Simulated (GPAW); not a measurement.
# 1 ML Fe on Pt(001), 3 substrate layers: which magnetic order is lowest

A self-consistent run ends on one state, which hangs on the start. Several orders of 1 ML Fe on Pt(001), 3 substrate layers are started in GPAW and their energies compared.

Method: PBE; plane waves with GPAW's PAW setups, scalar-relativistic, in GPAW 26.7.0.

## (1) The structure

The cell holds 4 atoms: 3 Pt and 1 Fe. Cell: a = 2.773 Å, b = 2.773 Å, c = 19.699 Å, α = 90.0°, β = 90.0°, γ = 90.0°. pseudomorphic film on the substrate's lattice, hard-sphere layer spacings, unrelaxed, 14 A of vacuum. Vacuum lies along c.

## (2) Start 1: ferro +

The parallel start comes first: it fits the smallest cell, keeps the most symmetry and shows whether parallel moments form.

The input, order1.py:

```python
import json
import numpy as np
from ase import Atoms
from ase.parallel import paropen, parprint
from gpaw import GPAW

atoms = Atoms(['Pt', 'Pt', 'Pt', 'Fe'],
    cell=[[2.773131, 0.0, 0.0],
         [0.0, 2.773131, 0.0],
         [0.0, 0.0, 19.699209]],
    scaled_positions=[[0.0, 0.0, 0.355344],
         [0.5, 0.5, 0.454886],
         [0.0, 0.0, 0.554428],
         [0.5, 0.5, 0.644656]],
    pbc=True,
    magmoms=[0.0, 0.0, 0.0, 2.8])
atoms.calc = GPAW(mode={'name': 'pw', 'ecut': 500},
    xc='PBE',
    kpts={'size': (12, 12, 1), 'gamma': True},
    occupations={'name': 'fermi-dirac', 'width': 0.05},
    convergence={'density': 1e-05, 'energy': 1e-05},
    maxiter=250,
    symmetry={'tolerance': 1e-4},
    txt='order1.txt')
e = atoms.get_potential_energy(force_consistent=True)
res = {'free_energy': e, 'energy_sigma0': atoms.get_potential_energy(), 'fermi_energy': atoms.calc.get_fermi_level()}
res['moments'] = atoms.get_magnetic_moments().tolist()
res['total'] = atoms.get_magnetic_moment()
parprint('site moments (muB):', np.round(res['moments'], 3))
parprint(f"total moment: {res['total']:.3f} muB")
parprint(f'free energy: {e:.6f} eV')
atoms.calc.write('order1.gpw')
with paropen('results.json', 'w') as f:
    json.dump(res, f)
```

Launch:

```bash
$ OMP_NUM_THREADS=1 mpirun -n 4 gpaw python order1.py > order1.log
```

Numbers of over 12 decimals in the logs are rounded to 6 here.

Log:

```text
site moments (muB): [-0.011  0.063  0.315  3.001]
total moment: 3.474 muB
free energy: -26.481555 eV

--- order1.txt ---
Input parameters:
  mode=PW(ecut=500),
  convergence={'density': 1e-05, 'energy': 1e-05},
  kpts=MonkhorstPack(size=(12, 12, 1), gamma=True),
  maxiter=250,
  occupations=Occupations(name='fermi-dirac', width=0.05),
  symmetry=Symmetry(tolerance=0.0001),
  xc=XC(name='PBE')

Diagonalizing LCAO Hamiltonian
Converting LCAO to pw mode
   .------.
  /|      |
 * |      |
 | |      |
 | |      |
 | |      |
 | |      |
 | |      |
 | |      |
 | |      |
 | | Fe   |
 | |      |
 | |      |
 Pt|      |
 | | Pt   |
 | |      |
 | |      |
 Pt|      |
 | |      |
 | |      |
 | |      |
 | |      |
 | |      |
 | |      |
 | .------.
 |/      /
 *------*

Atoms  # Å, Bohr magnetons
|   | symbol |        x |        y |         z |    initial magnetic moments |
|---|--------|----------|----------|-----------|-----------------------------|
| 0 |     Pt | 0.000000 | 0.000000 |  6.999996 | ( 0.0000,  0.0000,  0.0000) |
| 1 |     Pt | 1.386565 | 1.386565 |  8.960894 | ( 0.0000,  0.0000,  0.0000) |
| 2 |     Pt | 0.000000 | 0.000000 | 10.921793 | ( 0.0000,  0.0000,  0.0000) |
| 3 |     Fe | 1.386565 | 1.386565 | 12.699213 | ( 0.0000,  0.0000,  2.8000) |

Unit cell  # Å
| periodic |        x |        y |         z |   lengths |    angles |
|----------|----------|----------|-----------|-----------|-----------|
|      yes | 2.773131 | 0.000000 |  0.000000 |  2.773131 | 90.000000 |
|      yes | 0.000000 | 2.773131 |  0.000000 |  2.773131 | 90.000000 |
|      yes | 0.000000 | 0.000000 | 19.699209 | 19.699209 | 90.000000 |

Number of symmetries: 8

BZ-sampling:
  Number of BZ points: 144
  Number of IBZ points: 28

  Monkhorst-Pack size: [12, 12, 1]
  Monkhorst-Pack shift: [0.041667, 0.041667, 0.0]

K-points  # in reciprocal-cell coordinates
|     |                                coordinates |     weight |
|-----|--------------------------------------------|------------|
|   0 | ( -0.00000000,  -0.00000000,   0.00000000) | 0.00694444 |
|   1 | (  0.08333333,  -0.00000000,   0.00000000) | 0.02777778 |
|   2 | (  0.08333333,   0.08333333,   0.00000000) | 0.02777778 |
|   3 | (  0.16666667,  -0.00000000,   0.00000000) | 0.02777778 |
|   4 | (  0.16666667,   0.08333333,   0.00000000) | 0.05555556 |
|   5 | (  0.16666667,   0.16666667,   0.00000000) | 0.02777778 |
|   6 | (  0.25000000,  -0.00000000,   0.00000000) | 0.02777778 |
|   7 | (  0.25000000,   0.08333333,   0.00000000) | 0.05555556 |
|   8 | (  0.25000000,   0.16666667,   0.00000000) | 0.05555556 |
|   9 | (  0.25000000,   0.25000000,   0.00000000) | 0.02777778 |
| ... |                                            |            |
|  27 | (  0.50000000,   0.50000000,   0.00000000) | 0.00694444 |

Plane wave coefficients: 3876
Cutoff: 500.0 eV

Spin-components: 2 (collinear spins)
Bands:           40
Projectors:      24
Spin-degeneracy: 1
Datatype:        complex128

Parallelization:
  kpt:    4
  domain: 1
  band:   1

Density:
  Valence electrons: 56.0
  Components: 2
  Grid points: [ 15  15 105]
  Charge: 0.0  # |e|

Potential:
  Grid points: [ 15  15 105]

species:
  Pt:
    name:    Platinum
    Z:       78.0
    valence: 16
    core:    62
    charge:  0.0  # [|e|]
    compensation charges:
      type: gauss
      rc: 0.41  # [Å]
      lmax: 2
    cutoffs:
      filter: 2.26  # [Å]
      core: 2.26  # [Å]
    projectors
    | kind |    occ | energy [eV] | rcut [Å] |
    |------|--------|-------------|----------|
    |   6s |  1.000 |      -5.628 |    1.307 |
    |   5p |  6.000 |     -56.051 |    1.371 |
    |   6p |  0.000 |      -0.845 |    1.371 |
    |   5d |  9.000 |      -6.153 |    1.307 |
    |    s |        |      21.583 |    1.307 |
    |    d |        |      21.058 |    1.307 |

    Using partial waves for Pt as LCAO basis

  Fe:
    name:    Iron
    Z:       26.0
    valence: 8
    core:    18
    charge:  0.0  # [|e|]
    compensation charges:
      type: gauss
      rc: 0.33  # [Å]
      lmax: 2
    cutoffs:
      filter: 2.06  # [Å]
      core: 2.67  # [Å]
    projectors
    | kind |    occ | energy [eV] | rcut [Å] |
    |------|--------|-------------|----------|
    |   4s |  2.000 |      -5.291 |    1.164 |
    |   4p |  0.000 |      -1.326 |    1.058 |
    |   3d |  6.000 |      -7.505 |    1.058 |
    |    s |        |      21.920 |    1.164 |
    |    p |        |      25.885 |    1.058 |
    |    d |        |      19.706 |    1.058 |

    Using partial waves for Fe as LCAO basis

Reference energy: -1535745.542902  # eV

eigensolver:
  PPCG
  Converge bands: occupied
  niter=2

density mixing:
  MSR1-Mixer
  Pratt-step length: 0.05
  Maximum mixing coefficient: 0.75
  Old densities: 10
  SVD Regularization: 0.005
  Good broyden scale: 1.0
  Trust region scale: 1.0
  Backstep threshold: 4.0
  History deletion threshold: 6.0
  Fourier metric: weight=20.0, sigma=0.015

occupation numbers:
  Fermi-Dirac:
    width: 0.0500  # eV

poisson solver:
  ecut: 4000.0  # eV

xc functional:
  name: PBE with 2 nearest neighbor stencil

convergence criteria:
- Maximum integral of absolute [dens]ity change: 1e-05 electrons / valence electron
- Maximum [total energy] change in last 3 cyles: 1e-05 eV / valence electron
- Maximum integral of absolute [eigenst]ate change: 4e-08 eV^2 / valence electron
maximum number of iterations: 250

SCF iterations
|iter     |      energy | eigst |  dens |  magmom |
|---------|-------------|-------|-------|---------|
|iter:   1|       0s |  -34.129461 | +0.23 |       |  +2.8019|
|iter:   2|       3s |  -51.666143 | -0.51 | -0.69 |  +2.6751|
|iter:   3|       6s |  -28.159484 | -0.98 | -0.64 |  +2.6871|
|iter:   4|      10s |  -29.214512 | -1.65 | -1.06 |  +2.7415|
|iter:   5|      13s |  -27.523856 | -1.73 | -0.84 |  +2.6825|
|iter:   6|      16s |  -27.345309 | -1.75 | -1.09 |  +2.7833|
|iter:   7|      19s |  -26.479498 | -1.96 | -1.08 |  +2.8095|
|iter:   8|      22s |  -26.422207 | -2.23 | -1.42 |  +2.8937|
|iter:   9|      26s |  -26.401226 | -2.51 | -1.54 |  +2.9830|
|iter:  10|      29s |  -26.400643 | -3.53 | -1.64 |  +3.0165|
|iter:  11|      32s |  -26.416433 | -3.09 | -1.73 |  +3.0882|
|iter:  12|      35s |  -26.443325 | -3.15 | -1.94 |  +3.1425|
|iter:  13|      39s |  -26.480401 | -2.95 | -1.94 |  +3.2527|
|iter:  14|      42s |  -26.507868 | -2.71 | -1.85 |  +3.3246|
|iter:  15|      46s |  -26.456712 | -2.92 | -1.73 |  +3.3967|
|iter:  16|      49s |  -26.454945 | -3.63 | -2.38 |  +3.4448|
|iter:  17|      52s |  -26.454098 | -4.40 | -2.66 |  +3.4564|
|iter:  18|      55s |  -26.453974 | -4.99 | -2.88 |  +3.4566|
|iter:  19|      58s |  -26.454087c| -5.69 | -3.30 |  +3.4557|
|iter:  20|      62s |  -26.454138c| -5.90 | -3.36 |  +3.4562|
|iter:  21|      65s |  -26.454109c| -6.27 | -3.37 |  +3.4593|
|iter:  22|      68s |  -26.454118c| -6.63 | -3.78 |  +3.4617|
|iter:  23|      71s |  -26.454124c| -6.58 | -3.86 |  +3.4636|
|iter:  24|      74s |  -26.454130c| -6.81 | -3.86 |  +3.4660|
|iter:  25|      78s |  -26.454121c| -7.40c| -3.97 |  +3.4689|
|iter:  26|      81s |  -26.454125c| -7.44c| -4.36 |  +3.4721|
|iter:  27|      84s |  -26.454120c| -7.86c| -4.49 |  +3.4730|
|iter:  28|      86s |  -26.454120c| -7.49c| -4.41 |  +3.4735|
|iter:  29|      87s |  -26.454121c| -8.02c| -4.90 |  +3.4736|
|iter:  30|      89s |  -26.454120c| -8.45c| -5.08c|  +3.4737|

Converged in 30 steps
Energy contributions relative to reference atoms: (reference = -1535745.542902)

Energy contributions:
  Kinetic:         -10.660966
  Coulomb:           6.322538
  Zero:             -1.606981
  External:          0.000000
  Xc:              -20.481277
  Entropy:          -0.054869
  Spinorbit:         0.000000
  ----------------------------
  Free energy:     -26.481555
  Extrapolated:    -26.454120

dipole moment: (-18.927715, -18.927715, 0.106274)  # |e|*Ang

Total magnetic moment: (0.000000, 0.000000, 3.473712)

Local magnetic moments
|        x |        y |         z |
|----------|----------|-----------|
| 0.000000 | 0.000000 | -0.011460 |  # Pt   0
| 0.000000 | 0.000000 |  0.062708 |  # Pt   1
| 0.000000 | 0.000000 |  0.315457 |  # Pt   2
| 0.000000 | 0.000000 |  3.000946 |  # Fe   3

Fermi level: 1.395
Eigenvalues  # (at kpt = [-0.000, -0.000, 0.000])
| band index |      eig [eV] | occ [0-1] |      eig [eV] | occ [0-1] |
|------------|---------------|-----------|---------------|-----------|
|          0 |       -51.699 |     1.000 |       -51.489 |     1.000 |
|        ... |               |           |               |           |
|         20 |        -1.035 |     1.000 |        -0.378 |     1.000 |
|         21 |        -1.035 |     1.000 |        -0.378 |     1.000 |
|         22 |        -0.799 |     1.000 |         0.068 |     1.000 |
|         23 |        -0.644 |     1.000 |         0.455 |     1.000 |
|         24 |        -0.472 |     1.000 |         0.756 |     1.000 |
|         25 |         0.070 |     1.000 |         1.264 |     0.932 |
|         26 |         0.070 |     1.000 |         1.264 |     0.932 |
|         27 |         0.100 |     1.000 |         1.474 |     0.172 |
|         28 |         0.749 |     1.000 |         1.606 |     0.015 |
|         29 |         1.436 |     0.307 |         1.780 |     0.000 |
|         30 |         1.436 |     0.307 |         2.513 |     0.000 |
|         31 |         1.471 |     0.181 |         2.513 |     0.000 |
|         32 |         1.479 |     0.157 |         3.119 |     0.000 |
|         33 |         3.130 |     0.000 |         3.327 |     0.000 |
|         34 |         5.931 |     0.000 |         5.977 |     0.000 |
|         35 |         6.597 |     0.000 |         6.639 |     0.000 |
|        ... |               |           |               |           |
|         39 |        12.917 |     0.000 |        13.080 |     0.000 |

No gap
No difference between direct/indirect transitions
```

The job ended after 96 s (4 MPI ranks of Arm Neoverse V1, shared host; peak memory 1 GiB).

Spin moment in the augmentation sphere by atom:

```csv
atom,spin moment in the augmentation sphere (μB)
Pt1,-0.01
Pt2,0.06
Pt3,0.32
Fe4,3.00
```

Read from the output:

| Property | Result |
| --- | --- |
| magnetization | 3.474 μB |
| final state | ferromagnetic |

After 30 cycles the largest moment stands at 3.00 μB.

## (3) Order 2, typed as antiferro q=(1/2,1/2,0) +-

Reversing part of the moments tests the sign of the couplings between them.

This order needs a doubled cell of 8 atoms. Its mesh is chosen so that both cells sample the same points.

The input, order2.py:

```python
import json
import numpy as np
from ase import Atoms
from ase.parallel import paropen, parprint
from gpaw import GPAW

atoms = Atoms(['Pt', 'Pt', 'Pt', 'Pt', 'Pt', 'Pt', 'Fe', 'Fe'],
    cell=[[5.546262, 0.0, 0.0],
         [2.773131, 2.773131, 0.0],
         [0.0, 0.0, 19.699209]],
    scaled_positions=[[0.0, 0.0, 0.355344],
         [0.5, 0.0, 0.355344],
         [0.0, 0.5, 0.454886],
         [0.5, 0.5, 0.454886],
         [0.0, 0.0, 0.554428],
         [0.5, 0.0, 0.554428],
         [0.0, 0.5, 0.644656],
         [0.5, 0.5, 0.644656]],
    pbc=True,
    magmoms=[0.0, 0.0, 0.0, 0.0, 0.0, 0.0, 2.8, -2.8])
atoms.calc = GPAW(mode={'name': 'pw', 'ecut': 500},
    xc='PBE',
    kpts={'size': (6, 12, 1), 'gamma': True},
    occupations={'name': 'fermi-dirac', 'width': 0.05},
    convergence={'density': 1e-05, 'energy': 1e-05},
    maxiter=250,
    symmetry={'tolerance': 1e-4},
    txt='order2.txt')
e = atoms.get_potential_energy(force_consistent=True)
res = {'free_energy': e, 'energy_sigma0': atoms.get_potential_energy(), 'fermi_energy': atoms.calc.get_fermi_level()}
res['moments'] = atoms.get_magnetic_moments().tolist()
res['total'] = atoms.get_magnetic_moment()
parprint('site moments (muB):', np.round(res['moments'], 3))
parprint(f"total moment: {res['total']:.3f} muB")
parprint(f'free energy: {e:.6f} eV')
atoms.calc.write('order2.gpw')
with paropen('results.json', 'w') as f:
    json.dump(res, f)
```

Launch:

```bash
$ OMP_NUM_THREADS=1 mpirun -n 4 gpaw python order2.py > order2.log
```

Log:

```text
site moments (muB): [-0.     0.    -0.074  0.074 -0.     0.     2.959 -2.959]
total moment: 0.000 muB
free energy: -52.786430 eV

--- order2.txt ---
Input parameters:
  mode=PW(ecut=500),
  convergence={'density': 1e-05, 'energy': 1e-05},
  kpts=MonkhorstPack(size=(6, 12, 1), gamma=True),
  maxiter=250,
  occupations=Occupations(name='fermi-dirac', width=0.05),
  symmetry=Symmetry(tolerance=0.0001),
  xc=XC(name='PBE')

Diagonalizing LCAO Hamiltonian
Converting LCAO to pw mode

           Fe     Fe

       Pt     Pt
           Pt     Pt

       Pt     Pt

Atoms  # Å, Bohr magnetons
|   | symbol |        x |        y |         z |    initial magnetic moments |
|---|--------|----------|----------|-----------|-----------------------------|
| 0 |     Pt | 0.000000 | 0.000000 |  6.999996 | ( 0.0000,  0.0000,  0.0000) |
| 1 |     Pt | 2.773131 | 0.000000 |  6.999996 | ( 0.0000,  0.0000,  0.0000) |
| 2 |     Pt | 1.386565 | 1.386565 |  8.960894 | ( 0.0000,  0.0000,  0.0000) |
| 3 |     Pt | 4.159696 | 1.386565 |  8.960894 | ( 0.0000,  0.0000,  0.0000) |
| 4 |     Pt | 0.000000 | 0.000000 | 10.921793 | ( 0.0000,  0.0000,  0.0000) |
| 5 |     Pt | 2.773131 | 0.000000 | 10.921793 | ( 0.0000,  0.0000,  0.0000) |
| 6 |     Fe | 1.386565 | 1.386565 | 12.699213 | ( 0.0000,  0.0000,  2.8000) |
| 7 |     Fe | 4.159696 | 1.386565 | 12.699213 | ( 0.0000,  0.0000, -2.8000) |

Unit cell  # Å
| periodic |        x |        y |         z |   lengths |    angles |
|----------|----------|----------|-----------|-----------|-----------|
|      yes | 5.546262 | 0.000000 |  0.000000 |  5.546262 | 90.000000 |
|      yes | 2.773131 | 2.773131 |  0.000000 |  3.921799 | 90.000000 |
|      yes | 0.000000 | 0.000000 | 19.699209 | 19.699209 | 45.000000 |

Number of symmetries: 2

BZ-sampling:
  Number of BZ points: 72
  Number of IBZ points: 38

  Monkhorst-Pack size: [6, 12, 1]
  Monkhorst-Pack shift: [0.083333, 0.041667, 0.0]

Plane wave coefficients: 7734
Cutoff: 500.0 eV

Spin-components: 2 (collinear spins)
Bands:           72
Projectors:      48
Spin-degeneracy: 1
Datatype:        complex128

Parallelization:
  kpt:    4
  domain: 1
  band:   1

Density:
  Valence electrons: 112.0
  Components: 2
  Grid points: [ 30  21 105]
  Charge: 0.0  # |e|

Potential:
  Grid points: [ 30  21 105]

[... setups left out ...]
Reference energy: -3071491.085805  # eV

eigensolver:
  PPCG
  Converge bands: occupied
  niter=2

density mixing:
  MSR1-Mixer
  Pratt-step length: 0.05
  Maximum mixing coefficient: 0.75
  Old densities: 10
  SVD Regularization: 0.005
  Good broyden scale: 1.0
  Trust region scale: 1.0
  Backstep threshold: 4.0
  History deletion threshold: 6.0
  Fourier metric: weight=20.0, sigma=0.015

occupation numbers:
  Fermi-Dirac:
    width: 0.0500  # eV

poisson solver:
  ecut: 4000.0  # eV

xc functional:
  name: PBE with 2 nearest neighbor stencil

convergence criteria:
- Maximum integral of absolute [dens]ity change: 1e-05 electrons / valence electron
- Maximum [total energy] change in last 3 cyles: 1e-05 eV / valence electron
- Maximum integral of absolute [eigenst]ate change: 4e-08 eV^2 / valence electron
maximum number of iterations: 250

SCF iterations
|iter     |      energy | eigst |  dens |  magmom |
|---------|-------------|-------|-------|---------|
|iter:   1|       0s |  -68.344469 | +0.30 |       |  +0.0000|
|iter:   2|      26s | -103.257457 | -0.16 | -0.69 |  -0.0000|
|iter:   3|      51s |  -56.825565 | -0.69 | -0.64 |  +0.0000|
|iter:   4|      77s |  -60.994795 | -1.18 | -1.04 |  +0.0000|
|iter:   5|     103s |  -57.511124 | -1.22 | -0.75 |  +0.0000|
|iter:   6|     130s |  -53.224135 | -1.59 | -1.03 |  +0.0000|
|iter:   7|     156s |  -54.611883 | -1.78 | -1.34 |  -0.0000|
|iter:   8|     183s |  -54.102598 | -1.50 | -1.02 |  +0.0000|
|iter:   9|     209s |  -52.906819 | -2.28 | -1.21 |  +0.0000|
|iter:  10|     235s |  -53.046818 | -3.20 | -1.45 |  +0.0000|
[... 11 iterations left out ...]
|iter:  22|     547s |  -52.729564c| -5.56 | -3.52 |  +0.0000|
|iter:  23|     573s |  -52.729567c| -5.95 | -3.60 |  -0.0000|
|iter:  24|     599s |  -52.729755c| -6.26 | -3.63 |  +0.0000|
|iter:  25|     626s |  -52.729718c| -7.09 | -4.24 |  -0.0000|
|iter:  26|     652s |  -52.729696c| -7.17 | -4.45 |  +0.0000|
|iter:  27|     678s |  -52.729751c| -7.21 | -4.12 |  -0.0001|
|iter:  28|     703s |  -52.729748c| -7.60c| -4.16 |  +0.0000|
|iter:  29|     729s |  -52.729738c| -8.01c| -4.45 |  -0.0000|
|iter:  30|     741s |  -52.729736c| -8.23c| -4.88 |  +0.0000|
|iter:  31|     753s |  -52.729732c| -8.34c| -5.19c|  +0.0000|

Converged in 31 steps
Energy contributions relative to reference atoms: (reference = -3071491.085805)

Energy contributions:
  Kinetic:         -26.812229
  Coulomb:          17.101765
  Zero:             -3.189750
  External:          0.000000
  Xc:              -39.772820
  Entropy:          -0.113396
  Spinorbit:         0.000000
  ----------------------------
  Free energy:     -52.786430
  Extrapolated:    -52.729732

dipole moment: (-108.155304, -37.874917, 0.192580)  # |e|*Ang

Total magnetic moment: (0.000000, 0.000000, 0.000000)

Local magnetic moments
|        x |        y |         z |
|----------|----------|-----------|
| 0.000000 | 0.000000 | -0.000003 |  # Pt   0
| 0.000000 | 0.000000 |  0.000002 |  # Pt   1
| 0.000000 | 0.000000 | -0.074209 |  # Pt   2
| 0.000000 | 0.000000 |  0.074209 |  # Pt   3
| 0.000000 | 0.000000 | -0.000008 |  # Pt   4
| 0.000000 | 0.000000 |  0.000008 |  # Pt   5
| 0.000000 | 0.000000 |  2.959422 |  # Fe   6
| 0.000000 | 0.000000 | -2.959422 |  # Fe   7

Fermi level: 1.369
Eigenvalues  # (at kpt = [0.000, -0.000, 0.000])
| band index |      eig [eV] | occ [0-1] |      eig [eV] | occ [0-1] |
|------------|---------------|-----------|---------------|-----------|
|          0 |       -51.811 |     1.000 |       -51.811 |     1.000 |
|        ... |               |           |               |           |
|         44 |         0.003 |     1.000 |         0.003 |     1.000 |
|         45 |         0.248 |     1.000 |         0.248 |     1.000 |
|         46 |         0.248 |     1.000 |         0.248 |     1.000 |
|         47 |         0.612 |     1.000 |         0.612 |     1.000 |
|         48 |         0.630 |     1.000 |         0.630 |     1.000 |
|         49 |         0.976 |     1.000 |         0.976 |     1.000 |
|         50 |         1.256 |     0.905 |         1.256 |     0.905 |
|         51 |         1.256 |     0.905 |         1.256 |     0.905 |
|         52 |         1.460 |     0.138 |         1.460 |     0.138 |
|         53 |         1.514 |     0.052 |         1.514 |     0.052 |
|         54 |         1.590 |     0.012 |         1.590 |     0.012 |
|         55 |         1.836 |     0.000 |         1.836 |     0.000 |
|         56 |         1.836 |     0.000 |         1.836 |     0.000 |
|         57 |         1.863 |     0.000 |         1.863 |     0.000 |
|         58 |         1.897 |     0.000 |         1.897 |     0.000 |
|         59 |         1.910 |     0.000 |         1.910 |     0.000 |
|        ... |               |           |               |           |
|         71 |         9.139 |     0.000 |         9.139 |     0.000 |

No gap
No difference between direct/indirect transitions
```

Run time: 13 min. Hardware: 4 MPI ranks; peak memory 2.1 GiB.

Spin moment in the augmentation sphere by atom:

```csv
atom,spin moment in the augmentation sphere (μB)
Pt1,0.00
Pt2,0.00
Pt3,-0.07
Pt4,0.07
Pt5,0.00
Pt6,0.00
Fe7,2.96
Fe8,-2.96
```

Numbers from this step:

```yaml
magnetization: 0 μB
final_state: antiferromagnetic
```

It lies 88.3 meV a seeded atom over the first start, and its largest moment is 2.96 μB against 3.00 μB.

[end of part 1 of 2]

[Logs and program files are shortened in this print: banners, set-up blocks, solver, clock and traceback lines can be left out without a mark of their own.]

[Logs are printed without paths, hosts, clocks, repeated set-up lines and the standing remarks that a program may print on its own settings, such as how far it seeks lower states.]

[Hosts, paths, dates, database ids (printed as entryN), source tags and the programs' standing remarks are cut or masked in the printed files.]

[Where a cell is said to come from a database of computed structures, the database is the Materials Project.]
